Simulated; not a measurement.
# Simulated STM of Ni(110)-(2x1)-O, longbridge site

Aim: Tersoff-Hamann images and vacuum spectra of Ni(110)-(2x1)-O, longbridge site.

Program: an electronic-structure code. Level of theory: plane-wave DFT, LDA, built-in PAW, in the first sound run; inputs show where later runs differ. Results are calculated unless marked as measured.

## (1) Starting point

The cell holds 11 atoms: 10 Ni and 1 O. Its edges and angles: a = 3.520 Å, b = 4.978 Å, c = 22.788 Å, α = 90.0°, β = 90.0°, γ = 90.0°. Vacuum lies along c.

## (2) Relaxation

The structure is relaxed first, because levels and dipoles at a surface follow the positions of the outer atoms.

input.yaml

```yaml
crystal:
  lattice:
    - [3.52, 0.0, 0.0]
    - [0.0, 4.9780317396, 0.0]
    - [0.0, 0.0, 22.7884637231]
  atoms:
    - { symbol: Ni, position: [0.0, 0.0, 0.3729957448], spin: 0.7 }
    - { symbol: Ni, position: [0.0, 0.5, 0.3729957448], spin: 0.7 }
    - { symbol: Ni, position: [0.5, 0.25, 0.4276070583], spin: 0.7 }
    - { symbol: Ni, position: [0.5, 0.75, 0.4276070583], spin: 0.7 }
    - { symbol: Ni, position: [0.0, 0.0, 0.4822183717], spin: 0.7 }
    - { symbol: Ni, position: [0.0, 0.5, 0.4822183717], spin: 0.7 }
    - { symbol: Ni, position: [0.5, 0.25, 0.5368296851], spin: 0.7 }
    - { symbol: Ni, position: [0.5, 0.75, 0.5368296851], spin: 0.7 }
    - { symbol: Ni, position: [0.0, 0.0, 0.5914409985], spin: 0.7 }
    - { symbol: Ni, position: [0.0, 0.5, 0.5914409985], spin: 0.7 }
    - { symbol: O, position: [0.5, 0.0, 0.6270042552] }
magnetization:
  spin_polarized: true
kpoints:
  mp_grid: { grid: [8, 6, 1] }
hamiltonian:
  xc: lda
scf:
  occupations: { method: fermi_dirac, width: 0.1 }
  convergence: { dr2_threshold: 1.0e-08 }
efield:
  axis: 3
  dipole_correction: true
  ramp_position: 0.97
  ramp_width: 0.06
relax:
  f_tol: 0.015
  max_steps: 90
  constraints: [{ sites: [0, 1, 2, 3] }]
output:
  write_potential: true
  write_density: true
  volumetric_format: npy
```

Run with:

```
$ dft run input.yaml --threads 8 --pin off --max-ram 12288MiB --backend cpu --events-out ev --progress --plain --runs-dir out
```

Numbers of over 12 decimals in the logs are rounded to 6 here.

The program printed:

```text
Engine: dft, aarch64-unknown-linux-gnu
Pseudopotentials: kind: paw
Pseudopotential: Ni, paw, valence charge 18, recommended cutoff 420 eV (normal), Ni.paw
Pseudopotential: O, paw, valence charge 6, recommended cutoff 420 eV (normal), O.paw
Functional definition: SPW92
  exchange = slater_x
  correlation = pw_c
Crystal: 11 atoms, lattice volume = 399.315 Å³
Basis set: ecut = 420 eV, 7799 PW (Γ)
Bands: 116, of which v1, the nominal top of the filled ones, is band 93 counted from 1 (92 counted from 0)
Symmetry: 4 space group operations
k-points: 20 of 48
Non-local potential: Ni, projectors of the file, l = 0: 3, l = 1: 2, l = 2: 3, l = 3: 1
Non-local potential: O, projectors of the file, l = 0: 2, l = 1: 2, l = 2: 1
PAW form: soft (Blöchl's): semilocal exchange-correlation on the pseudo side does not see the compensation charge
PAW frozen core: Ni, regenerated for the run's functional, and the local potential with it (the file was generated under x = pbe(κ = 0.804, μ = 0.219515), c = pbe(β = 0.066725))
PAW frozen core: O, regenerated for the run's functional, and the local potential with it (the file was generated under x = pbe(κ = 0.804, μ = 0.219515), c = pbe(β = 0.066725))
PAW one-centre angular grid: Ni, 590 points (default); XC on 64 Gauss nodes
PAW one-centre angular grid: O, 110 points (default); XC on 64 Gauss nodes
Initial density: superposition of atomic densities (neutral atoms: chi_scale 0, normalization atom)
Starting moments: Σ|m| = 7 μB on 10 of 11 sites
Initial wavefunctions: pseudopotential atomic-orbital guess
Functional: x = slater, c = lda
SCF iter   1: F=—  HF=-58272.938565 eV  |F-HF|=—  |Δ(HF+E_count)|=         —  Δρ=3.40e-2 (↑2.04e-2 ↓3.40e-2)  dr2=1.33e1  dr2_m=8.01e-1  M=7.788 μB ∫|m|=8.043 μB  β_m=1.00  ethr=3.10e-3  p=-0.000 e·Å  D=-1.75e-7 V/Å  ΔV_dip=0.00 eV  dr2_dipole=8.28e-1  V_vac-E_F(+/−)=7.46/7.46 eV  ⟨swp⟩=9.8  Hψ=23500  notcnv=0  defer=183
Mixer restart at iter 1: flushing history
efield: sawtooth ramp at fractional position 0.9700 (set: `efield.ramp_position`, or a place that a band, a saddle search or an elastic batch's reference lends), width 0.0600; the density the first Hamiltonian is built on has a dipole p = -0.000 e·Å; the dipole correction subtracts the counter field D = -1.75e-7 V/Å, which shifts the + side's vacuum level by +0.00 eV against the − side's; the planar-averaged density in the ramp window peaks in size at 1.5e-6 e/Å³
preconditioner: auto → LDOS  [metal: Δε(μ)=0.002 eV  Ē_g=7.229 eV  σ=0.100 eV  W_gap=0.01  n_scr=96 (ndim 8)  ℏωp=19.1 eV  f_vac=0.635  D(μ)=22.96/eV (n_scr^D=228)]
spin=Collinear: LDOS preconditioning applied to the charge; magnetization (m = ρ↑ − ρ↓) channel mixes plain (no charge-response kernel on spin).
SCF iter   2: F=—  HF=-58273.447610 eV  |F-HF|=—  |Δ(HF+E_count)|=   5.09e-1  Δρ=1.66e-2 (↑1.66e-2 ↓1.43e-2)  dr2=5.09e0  dr2_m=2.24e-2  M=7.843 μB ∫|m|=8.301 μB  β_m=0.33  ethr=3.10e-3  p=-0.022 e·Å  D=-1.00e-2 V/Å  ΔV_dip=0.23 eV  dr2_dipole=6.56e-1  V_vac-E_F(+/−)=6.60/6.38 eV  ⟨swp⟩=2.8  Hψ=7881  notcnv=0  defer=337
density mixer auto → msr1: a metal under ldos (density of states about μ 3.95 of a free-electron gas's, 96 screened modes)
SCF iter   3: F=—  HF=-58277.017419 eV  |F-HF|=—  |Δ(HF+E_count)|=    3.57e0  Δρ=1.03e-2 (↑1.03e-2 ↓9.31e-3)  dr2=2.65e0  dr2_m=1.26e-2  M=7.873 μB ∫|m|=8.345 μB  β_m=0.47  ethr=2.73e-3  p=-0.037 e·Å  D=-1.66e-2 V/Å  ΔV_dip=0.38 eV  dr2_dipole=4.13e-1  V_vac-E_F(+/−)=6.20/5.82 eV  ⟨swp⟩=2.5  Hψ=6319  notcnv=0  defer=354
SCF iter   4: F=—  HF=-58280.425958 eV  |F-HF|=—  |Δ(HF+E_count)|=    3.41e0  Δρ=5.64e-3 (↑5.64e-3 ↓4.60e-3)  dr2=8.10e-1  dr2_m=9.94e-3  M=7.758 μB ∫|m|=8.347 μB  β_m=0.73  ethr=1.42e-3  p=-0.064 e·Å  D=-2.92e-2 V/Å  ΔV_dip=0.67 eV  dr2_dipole=1.29e-1  V_vac-E_F(+/−)=5.83/5.16 eV  ⟨swp⟩=2.5  Hψ=6315  notcnv=0  defer=359
SCF iter   5: F=—  HF=-58281.145388 eV  |F-HF|=—  |Δ(HF+E_count)|=   7.19e-1  Δρ=5.07e-3 (↑3.85e-3 ↓5.07e-3)  dr2=1.85e-1  dr2_m=2.48e-2  M=7.403 μB ∫|m|=8.060 μB  β_m=0.67  ethr=4.36e-4  p=-0.095 e·Å  D=-4.29e-2 V/Å  ΔV_dip=0.98 eV  dr2_dipole=9.62e-3  V_vac-E_F(+/−)=5.89/4.91 eV  ⟨swp⟩=2.4  Hψ=7471  notcnv=0  defer=356
SCF iter   6: F=—  HF=-58281.140530 eV  |F-HF|=—  |Δ(HF+E_count)|=         —  Δρ=6.11e-3 (↑2.73e-3 ↓6.11e-3)  dr2=4.02e-2  dr2_m=6.78e-2  M=7.078 μB ∫|m|=7.707 μB  β_m=0.67  ethr=9.94e-5  p=-0.090 e·Å  D=-4.10e-2 V/Å  ΔV_dip=0.93 eV  dr2_dipole=3.50e-4  V_vac-E_F(+/−)=5.92/4.98 eV  ⟨swp⟩=2.1  Hψ=7566  notcnv=0  defer=365
SCF iter   7: F=—  HF=-58281.126492 eV  |F-HF|=—  |Δ(HF+E_count)|=   1.40e-2  Δρ=3.57e-3 (↑1.67e-3 ↓3.57e-3)  dr2=6.05e-2  dr2_m=7.02e-3  M=7.070 μB ∫|m|=7.674 μB  β_m=0.70  ethr=2.16e-5  p=-0.092 e·Å  D=-4.16e-2 V/Å  ΔV_dip=0.95 eV  dr2_dipole=6.79e-4  V_vac-E_F(+/−)=5.88/4.94 eV  ⟨swp⟩=2.0  Hψ=6887  notcnv=0  defer=365
SCF iter   8: F=—  HF=-58281.128703 eV  |F-HF|=—  |Δ(HF+E_count)|=   2.21e-3  Δρ=7.45e-4 (↑7.45e-4 ↓7.25e-4)  dr2=5.98e-3  dr2_m=2.26e-4  M=7.056 μB ∫|m|=7.652 μB  β_m=0.80  ethr=2.16e-5  p=-0.092 e·Å  D=-4.16e-2 V/Å  ΔV_dip=0.95 eV  dr2_dipole=3.60e-5  V_vac-E_F(+/−)=5.89/4.95 eV  ⟨swp⟩=2.0  Hψ=7020  notcnv=0  defer=364
SCF iter   9: F=—  HF=-58281.136543 eV  |F-HF|=—  |Δ(HF+E_count)|=   7.84e-3  Δρ=1.18e-3 (↑8.21e-4 ↓1.18e-3)  dr2=9.14e-3  dr2_m=1.90e-4  M=7.032 μB ∫|m|=7.634 μB  β_m=0.59  ethr=3.22e-6  p=-0.095 e·Å  D=-4.32e-2 V/Å  ΔV_dip=0.99 eV  dr2_dipole=8.28e-6  V_vac-E_F(+/−)=5.88/4.90 eV  ⟨swp⟩=3.4  Hψ=10725  notcnv=0  defer=366
SCF iter  10: F=—  HF=-58281.134046 eV  |F-HF|=—  |Δ(HF+E_count)|=   2.50e-3  Δρ=2.36e-4 (↑1.85e-4 ↓2.36e-4)  dr2=6.78e-4  dr2_m=5.59e-5  M=7.019 μB ∫|m|=7.623 μB  β_m=0.60  ethr=3.22e-6  p=-0.095 e·Å  D=-4.29e-2 V/Å  ΔV_dip=0.98 eV  dr2_dipole=1.21e-4  V_vac-E_F(+/−)=5.87/4.89 eV  ⟨swp⟩=2.1  Hψ=7549  notcnv=0  defer=365
SCF iter  11: F=—  HF=-58281.134044 eV  |F-HF|=—  |Δ(HF+E_count)|=   2.11e-6  Δρ=1.40e-4 (↑6.59e-5 ↓1.40e-4)  dr2=1.86e-4  dr2_m=1.63e-5  M=7.017 μB ∫|m|=7.620 μB  β_m=0.68  ethr=3.64e-7  p=-0.095 e·Å  D=-4.30e-2 V/Å  ΔV_dip=0.98 eV  dr2_dipole=4.38e-5  V_vac-E_F(+/−)=5.87/4.89 eV  ⟨swp⟩=2.0  Hψ=6363  notcnv=0  defer=365
SCF iter  12: F=—  HF=-58281.134077 eV  |F-HF|=—  |Δ(HF+E_count)|=   3.34e-5  Δρ=8.46e-5 (↑2.77e-5 ↓8.46e-5)  dr2=2.20e-5  dr2_m=7.32e-6  M=7.018 μB ∫|m|=7.621 μB  β_m=0.78  ethr=1.00e-7  p=-0.095 e·Å  D=-4.31e-2 V/Å  ΔV_dip=0.98 eV  dr2_dipole=5.31e-9  V_vac-E_F(+/−)=5.87/4.89 eV  ⟨swp⟩=2.0  Hψ=6834  notcnv=0  defer=365
[...]
SCF iter   4: F=—  HF=-58282.372003 eV  |F-HF|=—  |Δ(HF+E_count)|=   1.70e-4  Δρ=1.24e-4 (↑1.01e-4 ↓1.24e-4)  dr2=1.08e-4  dr2_m=2.43e-6  M=6.034 μB ∫|m|=6.549 μB  β_m=0.48  ethr=7.49e-8  p=-0.005 e·Å  D=-2.38e-3 V/Å  ΔV_dip=0.05 eV  dr2_dipole=5.03e-7  V_vac-E_F(+/−)=4.85/4.79 eV  ⟨swp⟩=2.0  Hψ=8290  notcnv=0  defer=362
SCF iter   5: F=—  HF=-58282.371970 eV  |F-HF|=—  |Δ(HF+E_count)|=   3.22e-5  Δρ=2.57e-5 (↑2.57e-5 ↓2.32e-5)  dr2=3.50e-6  dr2_m=6.63e-7  M=6.034 μB ∫|m|=6.549 μB  β_m=0.52  ethr=5.80e-8  p=-0.005 e·Å  D=-2.40e-3 V/Å  ΔV_dip=0.05 eV  dr2_dipole=3.19e-7  V_vac-E_F(+/−)=4.85/4.79 eV  ⟨swp⟩=2.4  Hψ=8131  notcnv=0  defer=362
SCF iter   6: F=—  HF=-58282.371972 eV  |F-HF|=—  |Δ(HF+E_count)|=   1.64e-6  Δρ=1.28e-5 (↑9.69e-6 ↓1.28e-5)  dr2=1.25e-6  dr2_m=1.85e-7  M=6.035 μB ∫|m|=6.549 μB  β_m=0.48  ethr=1.88e-9  p=-0.005 e·Å  D=-2.38e-3 V/Å  ΔV_dip=0.05 eV  dr2_dipole=2.10e-7  V_vac-E_F(+/−)=4.85/4.79 eV  ⟨swp⟩=2.9  Hψ=9044  notcnv=0  defer=362
SCF iter   7: F=—  HF=-58282.371973 eV  |F-HF|=—  |Δ(HF+E_count)|=   4.30e-7  Δρ=6.06e-6 (↑6.06e-6 ↓4.04e-6)  dr2=1.04e-7  dr2_m=6.26e-8  M=6.035 μB ∫|m|=6.549 μB  β_m=0.68  ethr=6.75e-10  p=-0.005 e·Å  D=-2.35e-3 V/Å  ΔV_dip=0.05 eV  dr2_dipole=1.31e-9  V_vac-E_F(+/−)=4.85/4.79 eV  ⟨swp⟩=2.0  Hψ=7038  notcnv=0  defer=362
SCF iter   8: F=—  HF=-58282.371973 eV  |F-HF|=—  |Δ(HF+E_count)|=   3.81e-7  Δρ=3.53e-6 (↑3.53e-6 ↓3.46e-6)  dr2=8.57e-8  dr2_m=1.45e-8  M=6.034 μB ∫|m|=6.549 μB  β_m=0.64  ethr=5.60e-11  p=-0.005 e·Å  D=-2.35e-3 V/Å  ΔV_dip=0.05 eV  dr2_dipole=1.31e-9  V_vac-E_F(+/−)=4.85/4.79 eV  ⟨swp⟩=2.6  Hψ=8735  notcnv=0  defer=362
SCF iter   9: F=—  HF=-58282.371973 eV  |F-HF|=—  |Δ(HF+E_count)|=   5.09e-8  Δρ=1.68e-6 (↑1.68e-6 ↓1.65e-6)  dr2=1.65e-8  dr2_m=8.08e-9  M=6.034 μB ∫|m|=6.549 μB  β_m=0.82  ethr=4.61e-11  p=-0.005 e·Å  D=-2.35e-3 V/Å  ΔV_dip=0.05 eV  dr2_dipole=3.08e-9  V_vac-E_F(+/−)=4.85/4.79 eV  ⟨swp⟩=2.0  Hψ=6870  notcnv=0  defer=362
SCF iter  10: F=—  HF=-58282.371973 eV  |F-HF|=—  |Δ(HF+E_count)|=   7.22e-8  Δρ=1.32e-6 (↑1.32e-6 ↓6.63e-7)  dr2=7.67e-9  dr2_m=1.47e-9  M=6.034 μB ∫|m|=6.549 μB  β_m=0.80  ethr=8.89e-12  p=-0.005 e·Å  D=-2.35e-3 V/Å  ΔV_dip=0.05 eV  dr2_dipole=1.11e-10  V_vac-E_F(+/−)=4.85/4.79 eV  ⟨swp⟩=3.0  Hψ=8837  notcnv=0  defer=362
SCF iter  11: F=—  HF=-58282.371973 eV  |F-HF|=—  |Δ(HF+E_count)|=   1.53e-9  Δρ=1.81e-6 (↑4.07e-7 ↓1.81e-6)  dr2=2.38e-8  dr2_m=2.47e-9  M=6.034 μB ∫|m|=6.549 μB  β_m=0.80  ethr=4.12e-12  p=-0.005 e·Å  D=-2.35e-3 V/Å  ΔV_dip=0.05 eV  dr2_dipole=3.30e-9  V_vac-E_F(+/−)=4.85/4.79 eV  ⟨swp⟩=2.1  Hψ=8238  notcnv=0  defer=362
SCF iter  12: F=-58282.371973 eV  HF=-58282.371973 eV  |F-HF|=2.30e-9  |Δ(HF+E_count)|=   1.29e-9  Δρ=5.22e-7 (↑1.65e-7 ↓5.22e-7)  dr2=2.05e-9  dr2_m=1.69e-10  M=6.034 μB ∫|m|=6.549 μB  ethr=4.12e-12  p=-0.005 e·Å  D=-2.35e-3 V/Å  ΔV_dip=0.05 eV  dr2_dipole=1.57e-10  V_vac-E_F(+/−)=4.85/4.79 eV  ⟨swp⟩=6.8  Hψ=29207  notcnv=0
SCF 7 converged in 12 iterations: F = -58282.371973 eV  dr2 = 2.05e-9
relax step   7: F+E_penalty+E_count = -58282.37197305 eV  Δ(F+E_penalty+E_count) = -3.767e-4 eV  max|allowed force component| = 9.993e-3 eV/Å  Δτ_max = 0.0157 Å  (12 SCF iters, accepted)
NSCF: frozen V_eff on 20 k-points
the band table was solved once a step of the walk had ended and its energy, with any forces and stress, was formed, with the checks that follow a solve (24015 applications of the Hamiltonian). They found nothing against the state; the energy, forces and stress were not computed again (output.eigenvalues in the input reference)
WARN: The output density's exchange-correlation potential varies sharply where the density is thin. Do not read a vacuum level from v_tot or v_xc, or from such a field of the output density. On a cell that repeats whose density bears no net charge and no dipole along the vacuum's axis use v_es (v_loc + v_h of the components); under efield.dipole_correction with no amplitude use v_es + v_field, which holds any externa [...]
SCF converged after 12 iterations
Magnetization: 6.0344 μB (96.0172 up, 89.9828 down)
Absolute magnetization: 6.5545 μB (∫|ρ↑−ρ↓|, with the PAW one-centre terms)
Spin contamination: 0.0605 ħ² per cell (⟨S²⟩ above its minimum at these occupations)
Per-site moments (μB) at R_I (Å): [(0.732629, 0.967301), (0.771709, 0.966172), (0.641528, 0.983431), (0.641528, 0.983431), (0.682655, 0.967301), (0.680523, 0.946666), (0.491140, 0.778622), (0.491140, 0.778622), (0.253290, 0.728455), (0.693821, 0.946666), (0.082371, 0.728455)]
Free energy (F): -58282.371973 eV
Harris-Foulkes:  -58282.371973 eV  (|F-HF|=2.30e-9)
Internal energy: -58281.772146 eV  (E = F + TS)
E sigma→0 (E₀):  -58282.072060 eV
Entropy (-TS):   -0.599827 eV (-54.530 meV/atom)
Fermi energy:    1.617212 eV
Dipole field:    D = -0.002338 V/Å  (p = -0.005160 e·Å, saw-weighted, corrected)
Work function:   Φ+ = 4.8454 eV   Φ− = 4.7921 eV
Levels:          The Fermi level and band energies are counted from a zero that moves with the ramp; work functions are not
--- Per-component energies (eV) ---
  E_band       = -5824.092437
  E_kinetic    = 3005.373013
  E_local      = -401688.669020  (includes V_loc(G=0)·N_el)
  E_nonlocal   = 6460.098187
  E_hartree    = 196448.014335
  E_xc         = -910.814431
  E_vxc        = -1178.353410  (∫ρ·V_xc dr)
  E_paw        = -15793.013305  (= ΣΔE_a)
  E_vpaw       = -5318.399219  (= ΣTr[D̂ρ^β])
  E_aug_tail   = 0.006958  (compensation charges beyond the density's cutoff)
  E_efield     = 0.000006  (sawtooth field / dipole correction)
  E_vefield    = -0.180109  (∫n·V_field dr)
  E_ewald      = 154192.793985
  E_core_change = 4.438126  (= ΣΔE_core)
  E_smearing   = -0.599827  (= −TS)
  E_closure    = -0.000000  (closes the sum)
  Σ components = -58282.371973   (vs F -58282.371973, Δ=0.00e0)
--- Forces (eV/Å), atoms counted from 1 ---
  atom   1  Ni     0.00000000     0.00000000     0.95560667
  atom   2  Ni     0.00000000     0.00000000     0.89833739
  atom   3  Ni     0.00000000     0.00025149    -0.92775470
  atom   4  Ni     0.00000000    -0.00025149    -0.92775470
  atom   5  Ni     0.00000000     0.00000000    -0.00136516
  atom   6  Ni     0.00000000     0.00000000     0.00077554
  atom   7  Ni     0.00000000     0.00366263     0.00191921
  atom   8  Ni     0.00000000    -0.00366263     0.00191921
  atom   9  Ni     0.00000000     0.00000000    -0.00999341
  atom  10  Ni     0.00000000     0.00000000     0.00043331
  atom  11  O      0.00000000     0.00000000     0.00781228
  max |Σ_I F_I| component: 6.44e-5 eV/Å
--- Band table (eV; the first three rows and the last of 40) ---
  k-point 0 ↑: bands = [... 89 lower, 1.0229, 1.1189, 1.1251, 1.1334, 1.1419, 1.2425, 1.2923, 1.9199, ... 19 higher]
  k-point 1 ↑: bands = [... 89 lower, 0.9995, 1.0179, 1.0839, 1.1108, 1.1820, 1.2490, 1.2546, 1.6688, ... 19 higher]
  k-point 2 ↑: bands = [... 89 lower, 0.9043, 0.9444, 0.9575, 1.0196, 1.0883, 1.1757, 1.2726, 1.2926, ... 19 higher]
  k-point 19 ↓: bands = [... 89 lower, 1.4006, 1.6803, 1.7906, 1.8460, 1.9251, 2.0305, 2.0858, 2.4929, ... 19 higher]
--- Relaxed structure (7 steps of the walk, 7 accepted, 0 SCFs on fresh bases) ---
  F+E_penalty+E_count = -58282.37197305 eV   max|allowed force component| = 9.993e-3 eV/Å
  atoms:
    - { symbol: Ni, position: [0.0, 0.0, 0.3729957448] }
    - { symbol: Ni, position: [0.0, 0.500000, 0.3729957448] }
    - { symbol: Ni, position: [0.500000, 0.250000, 0.427607] }
    - { symbol: Ni, position: [0.500000, 0.75, 0.427607] }
    - { symbol: Ni, position: [0.0, 0.0, 0.475897] }
    - { symbol: Ni, position: [0.0, 0.500000, 0.475777] }
    - { symbol: Ni, position: [0.500000, 0.254797, 0.532219] }
    - { symbol: Ni, position: [0.500000, 0.745203, 0.532219] }
    - { symbol: Ni, position: [0.0, 0.0, 0.587205] }
    - { symbol: Ni, position: [0.0, 0.500000, 0.576484] }
    - { symbol: O, position: [0.500000, 0.0, 0.593562] }
```

It took 8.7 min on 8 threads of Arm Neoverse N1, shared host; peak memory 2.8 GiB.

Relaxation path:

| step | energy less that of the first step (eV) | largest force component (eV/Å) |
| --- | --- | --- |
| 1 | 0.0000 | 2.4061 |
| 2 | -0.4770 | 2.1088 |
| 3 | -0.9286 | 1.4726 |
| 4 | -1.1609 | 0.5919 |
| 5 | -1.2201 | 0.2481 |
| 6 | -1.2375 | 0.0445 |
| 7 | -1.2379 | 0.0100 |

Forces are held to the 4 operations that the run works with; a distortion that breaks them can't arise in this run.

The atoms that moved most (Å):

| atom | dx | dy | dz | length |
| --- | --- | --- | --- | --- |
| O11 | 0.000 | 0.000 | -0.762 | 0.762 |
| Ni10 | 0.000 | 0.000 | -0.341 | 0.341 |
| Ni6 | 0.000 | 0.000 | -0.147 | 0.147 |
| Ni5 | 0.000 | 0.000 | -0.144 | 0.144 |
| Ni8 | 0.000 | -0.024 | -0.105 | 0.108 |
| Ni7 | 0.000 | 0.024 | -0.105 | 0.108 |
| Ni9 | 0.000 | 0.000 | -0.097 | 0.097 |

The relaxed structure:

```cif
data_structure
_symmetry_space_group_name_H-M 'P 1'
_symmetry_Int_Tables_number 1
_cell_length_a 3.5200
_cell_length_b 4.9780
_cell_length_c 22.7885
_cell_angle_alpha 90.000
_cell_angle_beta 90.000
_cell_angle_gamma 90.000
_cell_volume 399.31
loop_
_atom_site_label
_atom_site_type_symbol
_atom_site_fract_x
_atom_site_fract_y
_atom_site_fract_z
_atom_site_occupancy
Ni1 Ni 0.00000 0.00000 0.37300 1
Ni2 Ni 0.00000 0.50000 0.37300 1
Ni3 Ni 0.50000 0.25000 0.42761 1
Ni4 Ni 0.50000 0.75000 0.42761 1
Ni5 Ni 0.00000 0.00000 0.47590 1
Ni6 Ni 0.00000 0.50000 0.47578 1
Ni7 Ni 0.50000 0.25480 0.53222 1
Ni8 Ni 0.50000 0.74520 0.53222 1
Ni9 Ni 0.00000 0.00000 0.58720 1
Ni10 Ni 0.00000 0.50000 0.57648 1
O11 O 0.50000 0.00000 0.59356 1
```

Numbers from this step:

```yaml
energy_at_zero_smearing: -58282.0721 eV
total_moment: 6.034 μB
work_function_upper_face: 4.845 eV
work_function_lower_face: 4.792 eV
dipole_along_the_normal: -0.005160 e·Å
step_between_the_vacuum_levels: 0.05329 eV
```

Site moment by atom:

| atom | site moment (μB) |
| --- | --- |
| Ni1 | 0.733 |
| Ni2 | 0.772 |
| Ni3 | 0.642 |
| Ni4 | 0.642 |
| Ni5 | 0.683 |
| Ni6 | 0.681 |
| Ni7 | 0.491 |
| Ni8 | 0.491 |
| Ni9 | 0.253 |
| Ni10 | 0.694 |
| O11 | 0.082 |

The relaxation took 7 steps and lowered the energy by 1.2 eV; the largest force on the free atoms ends at 0.0100 eV/Å.

The work function of the upper face is 4.85 eV.

(Part 1 of 4 ends here.)

[Logs are printed without paths, hosts, clocks, repeated set-up lines and the standing remarks that a program may print on its own settings, such as how far it seeks lower states.]

[Hosts, paths, dates, database ids (printed as entryN), source tags and the programs' standing remarks are cut or masked in the printed files.]
